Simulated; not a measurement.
**From PBEsol to G0W0: MoS2/WS2 (heterobilayer)**

Wanted: the fundamental gap of MoS2/WS2 (heterobilayer) with a many-body correction, and what it costs.

Method: PBEsol, then G0W0 on it, plane waves, PAW.

## 1. Set-up

The cell holds 6 atoms: 1 Mo, 4 S and 1 W. Cell: a = 3.119 Å, b = 3.119 Å, c = 41.100 Å, α = 90.0°, β = 90.0°, γ = 120.0°. Regions: layer 1 (MoS2), 3 atoms (1 Mo and 2 S); layer 2 (WS2), 3 atoms (1 W and 2 S). Vacuum lies along c.

The structure was relaxed with PBEsol-D3(BJ). The runs that relaxed it are not among those shown. Spin-orbit coupling is left out unless a step names it. The default PAW set here is soft_2. Its files were made with PBE. The Coulomb interaction is cut off across the vacuum.

## 2. Bands along the symmetry lines

The cheap functional maps the bands first; the places of the edges decide which points the dearer methods must see.

This step: DFT, PBEsol, plane waves, PAW.

File input.yaml:

```yaml
crystal:
  lattice:
    - [3.1189453554, 0.0, 0.0]
    - [-1.5594726777, 2.7010859108, 0.0]
    - [0.0, 0.0, 41.1]
  atoms:
    - { symbol: Mo, position: [0.3333333333, 0.6666666667, 0.4289280435] }
    - { symbol: S, position: [0.6666666667, 0.3333333333, 0.4668420277] }
    - { symbol: S, position: [0.6666666667, 0.3333333333, 0.3908931614] }
    - { symbol: W, position: [0.6666666667, 0.3333333333, 0.5708338838] }
    - { symbol: S, position: [0.0, 0.0, 0.6091068386] }
    - { symbol: S, position: [0.0, 0.0, 0.5325908099] }
  periodic: [true, true, false]
kpoints:
  mp_grid: { grid: [9, 9, 1] }
  band_path:
    path:
      - [0, 0, 0]
      - [0.5, 0, 0]
      - [0.3333333333333, 0.3333333333333, 0]
      - [0, 0, 0]
    npoints: 10
hamiltonian:
  xc: pbesol
scf:
  occupations: { method: fermi_dirac, width: 0.02 }
  n_extra_bands: 6
output:
  eigenvalues: true
  write_density: true
  write_potential: true
  elf: true
  volumetric_format: npy
```

Started as:

```bash
> dft run input.yaml --threads 3 --pin off --max-ram 92160MiB --backend cuda --events-out ev --progress --plain --runs-dir out --devices 1 --max-vram 13GiB  # rebuilt from the run's record
```

Numbers of over 12 decimals in the logs are rounded to 6 here.

The program printed:

```text
scf.n_extra_bands = 6 over 26 filled bands (N_el = 52.0): the run solves 32 bands
GPUs: using 1 of 1 available (devices: 1).
Engine: dft, x86_64-unknown-linux-gnu
Pseudopotentials: kind: paw
Pseudopotential: Mo, paw, valence charge 14, recommended cutoff 420 eV (normal), Mo.paw
Pseudopotential: S, paw, valence charge 6, recommended cutoff 420 eV (normal), S.paw
Pseudopotential: W, paw, valence charge 14, recommended cutoff 420 eV (normal), W.paw
Functional definition: PBEsol
  exchange = pbesol_x
  correlation = pbesol_c
device memory: the entry about to start is reckoned to put 3.0 GiB on a device that reports 58.9 GiB free (of which the cap on the GPU budget leaves the run 13.0 GiB)
GPU FFT provider: cuFFT
GPU libraries: cuBLAS 13.8.2, cuFFT 12.4.0, cuSOLVER 12.3.4
Crystal: 6 atoms, lattice volume = 346.249 Å³
Basis set: ecut = 420 eV, 6713 PW (Γ)
Bands: 32, of which v1, the nominal top of the filled ones, is band 26 counted from 1 (25 counted from 0)
Symmetry: 6 space group operations
Space group: P3m1 (ITA 156), of the structure as read, at distance tolerance 7.0e-5 Å
k-points: 12 of 81 (time reversal used)
Non-local potential: Mo, projectors of the file, l = 0: 3, l = 1: 2, l = 2: 2, l = 3: 1
Non-local potential: S, projectors of the file, l = 0: 2, l = 1: 2, l = 2: 2
Non-local potential: W, projectors of the file, l = 0: 3, l = 1: 2, l = 2: 2, l = 3: 1
PAW form: soft (Blöchl's): semilocal exchange-correlation on the pseudo side does not see the compensation charge
PAW frozen core: Mo, regenerated for the run's functional, and the local potential with it (the file was generated under x = pbe(κ = 0.804, μ = 0.219515), c = pbe(β = 0.066725))
PAW frozen core: S, regenerated for the run's functional, and the local potential with it (the file was generated under x = pbe(κ = 0.804, μ = 0.219515), c = pbe(β = 0.066725))
PAW frozen core: W, regenerated for the run's functional, and the local potential with it (the file was generated under x = pbe(κ = 0.804, μ = 0.219515), c = pbe(β = 0.066725))
PAW one-centre angular grid: Mo, 590 points (default); XC on 64 Gauss nodes
PAW one-centre angular grid: S, 110 points (default); XC on 64 Gauss nodes
PAW one-centre angular grid: W, 590 points (default); XC on 64 Gauss nodes
Initial density: superposition of atomic densities (neutral atoms: chi_scale 0, normalization atom), corrected by the library's trained network
Initial wavefunctions: pseudopotential atomic-orbital guess
GPU buffer pool allocated for 165888 grid points (all kernels)
GPU transforms: local potential and band sums: pruned to the plane-wave sphere, on 24×24×288
Functional: x = pbesol(κ = 0.804, μ = 0.123457), c = pbesol(β = 0.046)
SCF iter   1: F=—  HF=-18699.170523 eV  |F-HF|=—  |Δ(HF+E_count)|=         —  Δρ=4.43e-3  dr2=1.30e-1  ethr=1.77e-3  ⟨swp⟩=16.8  Hψ=3216  notcnv=0
preconditioner: auto → Resta (q_TF=auto, 1.989 Å⁻¹)  ε∞=3.1  [insulator: Δε(μ)=1.150 eV  Ē_g=8.222 eV  σ=0.020 eV  W_gap=1.00  n_scr=26 (ndim 8)  ℏωp=12.0 eV  f_vac=0.693  D(μ)=0.00/eV (n_scr^D=0)  ε∞_Penn≈3.1  vacuum switching on, ρ_ref=4.9e-3 e/Å³]
SCF iter   2: F=—  HF=-18699.172283 eV  |F-HF|=—  |Δ(HF+E_count)|=   1.76e-3  Δρ=2.65e-3  dr2=8.32e-2  ethr=2.50e-4  ⟨swp⟩=4.8  Hψ=1049  notcnv=0  defer=24
SCF iter   3: F=—  HF=-18699.164770 eV  |F-HF|=—  |Δ(HF+E_count)|=   7.51e-3  Δρ=1.45e-3  dr2=4.58e-3  ethr=1.60e-4  ⟨swp⟩=3.5  Hψ=657  notcnv=0  defer=26
SCF iter   4: F=—  HF=-18699.167018 eV  |F-HF|=—  |Δ(HF+E_count)|=   2.25e-3  Δρ=7.25e-4  dr2=3.51e-3  ethr=8.81e-6  ⟨swp⟩=4.8  Hψ=1158  notcnv=0
SCF iter   5: F=—  HF=-18699.167249 eV  |F-HF|=—  |Δ(HF+E_count)|=   2.31e-4  Δρ=1.77e-4  dr2=2.56e-4  ethr=6.76e-6  ⟨swp⟩=3.4  Hψ=743  notcnv=0
SCF iter   6: F=—  HF=-18699.167227 eV  |F-HF|=—  |Δ(HF+E_count)|=   2.18e-5  Δρ=8.88e-5  dr2=8.05e-5  ethr=4.92e-7  ⟨swp⟩=3.2  Hψ=815  notcnv=0
SCF iter   7: F=—  HF=-18699.167501 eV  |F-HF|=—  |Δ(HF+E_count)|=   2.74e-4  Δρ=3.85e-5  dr2=1.68e-5  ethr=1.55e-7  ⟨swp⟩=3.1  Hψ=746  notcnv=0
SCF iter   8: F=—  HF=-18699.167502 eV  |F-HF|=—  |Δ(HF+E_count)|=   6.04e-7  Δρ=1.98e-5  dr2=3.25e-6  ethr=3.24e-8  ⟨swp⟩=2.9  Hψ=685  notcnv=0
SCF iter   9: F=—  HF=-18699.167502 eV  |F-HF|=—  |Δ(HF+E_count)|=   1.95e-7  Δρ=9.22e-6  dr2=4.84e-7  ethr=6.26e-9  ⟨swp⟩=3.3  Hψ=782  notcnv=0
SCF iter  10: F=-18699.167502 eV  HF=-18699.167502 eV  |F-HF|=1.33e-8  |Δ(HF+E_count)|=   1.89e-7  Δρ=2.92e-6  dr2=4.66e-8  ethr=1.92e-10  ⟨swp⟩=4.7  Hψ=1675  notcnv=0
SCF 1 converged in 10 iterations: F = -18699.167502 eV  dr2 = 4.66e-8
  greatest PAW one-centre occupation: 1.000 electrons in one spin orbital (limit 2), on the W atom at site 3 (counted from 0), in its partial waves of l = 0
device memory: the entry about to start is reckoned to put 3.9 GiB on a device that reports 60.9 GiB free (of which the cap on the GPU budget leaves the run 13.0 GiB)
NSCF: frozen V_eff on 31 k-points
WARN: The output density's exchange-correlation potential varies sharply where the density is thin. Do not read a vacuum level from v_tot or v_xc, or from such a field of the output density. On a cell that repeats whose density bears no net charge and no dipole along the vacuum's axis use v_es (v_loc + v_h of the components); under efield.dipole_correction with no amplitude use v_es + v_field, which holds any externa [...]
SCF converged after 10 iterations
Free energy (F): -18699.167502 eV
Harris-Foulkes:  -18699.167502 eV  (|F-HF|=1.33e-8)
Internal energy: -18699.167502 eV  (E = F + TS)
E sigma→0 (E₀):  -18699.167502 eV
Fermi energy:    -4.609135 eV
--- Per-component energies (eV) ---
  E_band       = -1200.967292
  E_kinetic    = 1326.851394
  E_local      = -196269.791594  (includes V_loc(G=0)·N_el)
  E_nonlocal   = 261.995619
  E_hartree    = 97296.948510
  E_xc         = -835.868463
  E_vxc        = -821.503202  (∫ρ·V_xc dr)
  E_paw        = -13916.625713  (= ΣΔE_a)
  E_vpaw       = -292.363385  (= ΣTr[D̂ρ^β])
  E_aug_tail   = -0.000033  (compensation charges beyond the density's cutoff)
  E_ewald      = 93436.643889
  E_core_change = 0.678889  (= ΣΔE_core)
  E_smearing   = -0.000000  (= −TS)
  E_closure    = -0.000000  (closes the sum)
  Σ components = -18699.167502   (vs F -18699.167502, Δ=0.00e0)
--- Band table (eV; the first three rows and the last of 12) ---
  k-point 0: bands = [... 22 lower, -7.3011, -7.2289, -6.2362, -5.1751, -2.9843, -2.9843, -2.7545, -2.7545, ... 2 higher]
  k-point 1: bands = [... 22 lower, -7.2536, -6.7845, -6.2621, -5.5386, -3.1726, -3.1306, -2.9765, -2.9702, ... 2 higher]
  k-point 2: bands = [... 22 lower, -7.5389, -6.9664, -6.6265, -6.4336, -3.7628, -3.3524, -3.3053, -3.0571, ... 2 higher]
  k-point 11: bands = [... 22 lower, -8.3166, -8.0389, -5.8552, -5.8081, -3.9934, -3.7463, -2.9016, -2.6454, ... 2 higher]
```

Run time: 6.6 s. Hardware: 1 × NVIDIA H100 80GB HBM3 (shared by 6 runs) with 3 threads of AMD EPYC 7R13 (Zen 3), shared host; peak memory 1 GiB.

Numbers from this step:

| Property | Result |
| --- | --- |
| filled bands | 26 |
| gap | 1.106 eV |
| valence top at | Γ |
| conduction bottom at | k = (0.167, 0.167, 0.000) |
| least direct gap | 1.815 eV |
| cell height | 41.10 Å |
| thickness between outer atoms | 8.969 Å |
| ionisation potential (top face) | 5.090 eV |
| electron affinity (top face) | 3.985 eV |

The gap is indirect, with the least direct gap 0.71 eV higher.

Electronic bands along the path, in eV, zero at the top of the highest nominally filled band:

| point | band 23 | band 24 | band 25 | band 26 | band 27 | band 28 | band 29 | band 30 |
| --- | --- | --- | --- | --- | --- | --- | --- | --- |
| Γ | -2.13 | -2.05 | -1.06 | 0.00 | 2.19 | 2.19 | 2.42 | 2.42 |
| halfway | -2.40 | -1.90 | -1.62 | -1.45 | 1.39 | 1.75 | 1.90 | 2.07 |
| M | -1.81 | -1.63 | -1.52 | -1.38 | 1.78 | 2.29 | 2.50 | 2.74 |
| halfway | -2.87 | -2.59 | -1.09 | -0.97 | 1.64 | 2.13 | 2.56 | 2.76 |
| K | -3.14 | -2.86 | -0.68 | -0.63 | 1.18 | 1.43 | 2.27 | 2.53 |
| halfway | -2.04 | -1.69 | -1.55 | -1.51 | 1.11 | 1.51 | 1.94 | 2.12 |
| Γ | -2.13 | -2.05 | -1.06 | 0.00 | 2.19 | 2.19 | 2.42 | 2.42 |

Valence density in the ca plane at fractional y = 0.333, with atoms of S and W within 0.2 Å of it. It is the smooth field of the valence electrons, not physical close to the nuclei.

Ten steps, logarithmic in the rise over the least value, from '0' (0.0 e/Å³) to '9' (5.0 e/Å³), each cell a mean:
```
13466654445666542223445787654432100000000000
24666664445666653222346999854321000000000000
24663665445645653212347999963221000000000000
24666664445666653222346999854321000000000000
13456654445565532223445677544432100000000000
01234445654444321234554444455543100000000000
01123345664333211245554444455543100000000000
01344445554444321234554444455543100000000000
```
Columns run along c (16.0 Å, from fractional 0.36 to 0.75 of the cell), rows up along a (3.1 Å). Atoms in or near the plane, at fractional coordinates: S at (0.47, 0.67), S at (0.39, 0.67), W at (0.57, 0.67).

Electrostatic potential energy in the ca plane at fractional y = 0.333, with atoms of S and W within 0.2 Å of it. With pseudopotentials it is smooth inside the atoms' cores, unlike the true potential.

Ten even steps from '0' (-48 eV) to '9' (0 eV), each cell a mean:
```
99854578888644689999886312578899999999999999
98411158887211279999984000168999999999999999
98313148886122169999972000058999999999999999
98511158887311379999984000168999999999999999
99865677778755799999887423578899999999999999
99998886557888999998778877887789999999999999
99999876457899999987678888887689999999999999
99988887667888999998788777887789999999999999
```
Columns run along c (16.0 Å, from fractional 0.36 to 0.75 of the cell; values clipped at the 3rd and 97th percentile), rows up along a (3.1 Å). Atoms in or near the plane, at fractional coordinates: S at (0.47, 0.67), S at (0.39, 0.67), W at (0.57, 0.67).

## 3. One-shot GW

Now the one-shot GW correction: screening in the RPA, then the self-energy of the levels asked for.

This step: G0W0 on PBEsol, plane waves, PAW.

input.yaml, the sections that differ from step 2:

```yaml
kpoints:
  mp_grid: { grid: [9, 9, 1] }
scf:
  occupations: { method: fixed }
  convergence: { dr2_threshold: 1.0e-10 }
gw:
  n_empty_bands: 671
  ecut_chi: 90.0
  qp_bands: [v2, c2]
  qp_kpoints: band_edges
  screening: { model: contour_deformation }
# crystal, hamiltonian: as in step 2
# output: removed
```

The program printed:

```text
GPUs: using 1 of 1 available (devices: 1).
[...]
GPU FFT provider: cuFFT
GPU libraries: cuBLAS 13.8.2, cuFFT 12.4.0, cuSOLVER 12.3.4
Crystal: 6 atoms, lattice volume = 346.249 Å³
Basis set: ecut = 420 eV, 6713 PW (Γ)
Bands: 32, of which v1, the nominal top of the filled ones, is band 26 counted from 1 (25 counted from 0)
Symmetry: 6 space group operations
[...]
k-points: 12 of 81 (time reversal used)
[...]
GPU buffer pool allocated for 165888 grid points (all kernels)
[...]
SCF iter   1: F=—  HF=-18699.170293 eV  |F-HF|=—  |Δ(HF+E_count)|=         —  Δρ=4.43e-3  dr2=1.29e-1  ethr=1.77e-3  ⟨swp⟩=7.3  Hψ=2364  notcnv=0  defer=44
[...]
SCF iter  14: F=-18699.167502 eV  HF=-18699.167502 eV  |F-HF|=4.37e-11  |Δ(HF+E_count)|=  2.18e-11  Δρ=3.88e-8  dr2=1.16e-11  ethr=1.00e-12  ⟨swp⟩=12.8  Hψ=1977  notcnv=0
SCF 1 converged in 14 iterations: F = -18699.167502 eV  dr2 = 1.16e-11
[...]
NSCF: frozen V_eff on 12 k-points, pencils in batches of 32, up to order 128
the band table was solved once the SCF had ended and its energy, with any forces and stress, was formed, with the checks that follow a solve (2242 applications of the Hamiltonian). They found nothing against the state; the energy, forces and stress were not computed again (output.eigenvalues in the input reference)
[...]
NSCF: frozen V_eff on 12 k-points
G₀W₀ screening: q 1/12
[... further progress lines ...]
[...]
SCF converged after 14 iterations
Free energy (F): -18699.167502 eV
[...]
Internal energy: -18699.167502 eV  (E = F + TS)
E sigma→0 (E₀):  -18699.167502 eV
Fermi energy:    -5.174414 eV
[...]
--- Band table (eV; the first three rows and the last of 12) ---
  k-point 0: bands = [... 22 lower, -7.3005, -7.2283, -6.2355, -5.1744, -2.9836, -2.9836, -2.7539, -2.7539, ... 2 higher]
  k-point 1: bands = [... 22 lower, -7.2529, -6.7838, -6.2615, -5.5379, -3.1720, -3.1299, -2.9759, -2.9695, ... 2 higher]
  k-point 2: bands = [... 22 lower, -7.5383, -6.9657, -6.6259, -6.4329, -3.7621, -3.3517, -3.3047, -3.0564, ... 2 higher]
  k-point 11: bands = [... 22 lower, -8.3159, -8.0383, -5.8545, -5.8075, -3.9927, -3.7456, -2.9010, -2.6448, ... 2 higher]
--- G₀W₀: contour deformation, 7 samples at zero and on the imaginary axis and 2 off it, 81 q-points, 671 empty bands' worth ---
  eigenvalues of the whole cell's RPA ε∞ on this k-mesh (on a slab, of 1 + 4πα/V) = 1.2453, 4.9809, 4.9809; static W/v taken at q = 0 is 0.376084
  gw.qp_kpoints: band_edges: 10 of 12 stored k-points solved, in 1 pass; an edge of the gap read off the rows below is read off those points alone
    valence top: of the k-points left out ik 8 came nearest to being solved in a further pass, in band 25 (counted from 1, as in the quasiparticle table): it holds the edge there only if its correction is more favourable than any solved in that band by at least 1.057 eV; those differ by 0.286 eV
    conduction bottom: of the k-points left out ik 8 came nearest to being solved in a further pass, in band 27 (counted from 1, as in the quasiparticle table): it holds the edge there only if its correction is more favourable than any solved in that band by at least 0.537 eV; those differ by 0.193 eV
    ik  band        ε_KS         Σx   Σc(E_QP)       V_xc       Z   E_QP_lin       E_QP  E_QP is
     0    25     -6.2355   -18.4546     1.0137   -17.3243  0.7368    -6.3524    -6.3521  root
     0    26     -5.1744   -19.3021     0.6109   -18.6222  0.7454    -5.2436    -5.2435  root
     0    27     -2.9836   -13.7282    -4.0507   -18.4013  0.7371    -2.3522    -2.3613  root
     0    28     -2.9836   -13.7282    -4.0507   -18.4013  0.7371    -2.3522    -2.3613  root
     1    25     -6.2615   -18.7181     1.0505   -17.5571  0.7365    -6.3723    -6.3720  root
     1    26     -5.5379   -19.2861     0.8008   -18.4052  0.7438    -5.6180    -5.6179  root
     1    27     -3.1720   -13.5141    -3.9887   -18.0758  0.7328    -2.5908    -2.5990  root
     1    28     -3.1299   -13.7785    -4.1056   -18.5090  0.7395    -2.4958    -2.5050  root
     2    25     -6.6259   -19.0678     1.2179   -17.7269  0.7361    -6.7492    -6.7488  root
     2    26     -6.4329   -19.2531     1.1679   -18.0231  0.7338    -6.4951    -6.4950  root
     2    27     -3.7621   -13.3754    -3.8152   -17.7339  0.7441    -3.2128    -3.2188  root
     2    28     -3.3517   -14.3803    -3.9259   -18.9075  0.7311    -2.7417    -2.7504  root
     3    25     -7.1124   -19.6296     1.9297   -17.5196  0.7307    -7.2934    -7.2927  root
     3    26     -6.8844   -18.9565     1.3675   -17.5255  0.7284    -6.9480    -6.9479  root
     3    27     -3.5486   -14.1010    -4.1253   -18.8451  0.7360    -2.9208    -2.9298  root
     3    28     -3.5158   -15.3957    -4.1600   -20.2619  0.7271    -2.7975    -2.8097  root
     5    25     -6.4401   -19.1460     1.1717   -17.8718  0.7347    -6.5428    -6.5426  root
     5    26     -6.1645   -19.3142     1.1009   -18.1263  0.7389    -6.2516    -6.2514  root
     5    27     -3.7202   -13.3317    -3.7350   -17.5907  0.7449    -3.1906    -3.1961  root
     5    28     -3.4432   -13.7049    -3.9064   -18.2026  0.7385    -2.8442    -2.8520  root
     6    25     -6.7677   -19.4884     1.3561   -17.9930  0.7368    -6.9074    -6.9071  root
     6    26     -6.7187   -19.7258     1.3105   -18.3975  0.7265    -6.7365    -6.7365  root
     6    27     -3.9891   -13.5551    -3.7056   -17.8097  0.7471    -3.4343    -3.4401  root
     6    28     -3.6095   -14.0654    -3.9485   -18.6219  0.7409    -2.9936    -3.0016  root
     7    25     -6.6135   -19.0254     1.3326   -17.5006  0.7446    -6.8066    -6.8058  root
     7    26     -6.5068   -19.3062     1.2472   -18.0118  0.7326    -6.5541    -6.5540  root
     7    27     -3.6484   -14.6500    -4.0333   -19.3292  0.7360    -2.9932    -3.0026  root
     7    28     -3.1851   -15.2135    -4.3039   -20.1767  0.7322    -2.5144    -2.5260  root
     9    25     -6.6236   -19.3722     1.1942   -18.0821  0.7372    -6.7198    -6.7196  root
     9    26     -6.5155   -19.6042     1.1567   -18.4165  0.7331    -6.5465    -6.5465  root
     9    27     -3.9033   -13.8498    -3.7343   -18.1477  0.7463    -3.3335    -3.3396  root
     9    28     -3.2974   -13.8124    -3.9513   -18.3337  0.7419    -2.7198    -2.7274  root
    10    25     -6.2058   -18.8355     0.8015   -17.9288  0.7469    -6.3112    -6.3110  root
    10    26     -6.1477   -19.2203     0.7553   -18.4923  0.7357    -6.1204    -6.1204  root
    10    27     -3.6682   -15.8363    -3.9769   -20.5105  0.7286    -2.9597    -2.9710  root
    10    28     -3.2821   -15.5298    -3.9548   -20.0678  0.7435    -2.6914    -2.6990  root
    11    25     -5.8545   -19.2863     0.4333   -18.9466  0.7356    -5.7609    -5.7608  root
    11    26     -5.8075   -18.8226     0.4830   -18.2474  0.7515    -5.8998    -5.8996  root
    11    27     -3.9927   -16.1786    -3.7719   -20.6675  0.7321    -3.2652    -3.2758  root
    11    28     -3.7456   -15.8539    -3.6985   -20.1369  0.7517    -3.1549    -3.1611  root
```

Wall time 80 s (1 × NVIDIA H100 80GB HBM3 (shared by 6 runs) with 3 threads); peak memory 3.2 GiB; 2.2 min of CPU time.

This step gave:

| Item | Value |
| --- | --- |
| bands summed | 697 |
| plane waves in the screening matrix | 717 |
| q-points in the mesh | 81 |
| G0W0 gap on the mesh | 1.803 eV |
| k of the valence top | 0, 0, 0 |
| k of the conduction bottom | 0.1111, 0.2222, 0 |
| starting gap on the mesh | 1.182 eV |
| Z at the valence top | 0.7454 |
| Z at the conduction bottom | 0.7471 |
| least direct G0W0 gap on the computed points | 2.485 eV |

The gap on the mesh goes from 1.18 eV to 1.80 eV, a correction of +0.62 eV. Between the two edge states, bare exchange in place of the xc potential would open the gap by 4.93 eV, and correlation takes back 4.32 eV. The start differs from the 1.11 eV found before because this mesh misses an edge.

Limits: finite bands, cutoff and mesh; coarse mesh for a sheet; no spin-orbit coupling. v1 is the top filled band, c1 the lowest empty one. The levels before and after the correction (eV, zero at the valence-band top of each column):

|  | conduction bottom | valence top |
| --- | --- | --- |
| Kohn-Sham | 1.18 | 0.00 |
| G0W0 | 1.80 | 0.00 |

|  | level | occupation | energy (eV) |
| --- | --- | --- | --- |
| Kohn-Sham | Γ v2 | 2 | -1.061 |
| Kohn-Sham | Γ v1 | 2 | 0.000 |
| Kohn-Sham | Γ c1-c2 | 0 | 2.191 |
| Kohn-Sham | (0.111 0.222 0) v2 | 2 | -1.593 |
| Kohn-Sham | (0.111 0.222 0) v1 | 2 | -1.544 |
| Kohn-Sham | (0.111 0.222 0) c1 | 0 | 1.185 |
| Kohn-Sham | (0.111 0.222 0) c2 | 0 | 1.565 |
| G0W0 | Γ v2 | 2 | -1.109 |
| G0W0 | Γ v1 | 2 | 0.000 |
| G0W0 | Γ c1-c2 | 0 | 2.882 |
| G0W0 | (0.111 0.222 0) v2 | 2 | -1.664 |
| G0W0 | (0.111 0.222 0) v1 | 2 | -1.493 |
| G0W0 | (0.111 0.222 0) c1 | 0 | 1.803 |
| G0W0 | (0.111 0.222 0) c2 | 0 | 2.242 |

(Part 1 of 2 ends here.)

[Paths, hosts, dates, memory and timing lines, banners, echoed tables and standing remarks are left out of the program output.]

[Logs are printed without paths, hosts, clocks, repeated set-up lines and the standing remarks that a program may print on its own settings, such as how far it seeks lower states.]

[Runs of the session that timed out or met a known fault of the program may be left out.]

[Cells called generated may have been cut or substituted from an entry of the Crystallography Open Database or the Materials Project.]

[Hosts, paths, dates, database ids (printed as entryN), source tags and the programs' standing remarks are cut or masked in the printed files.]
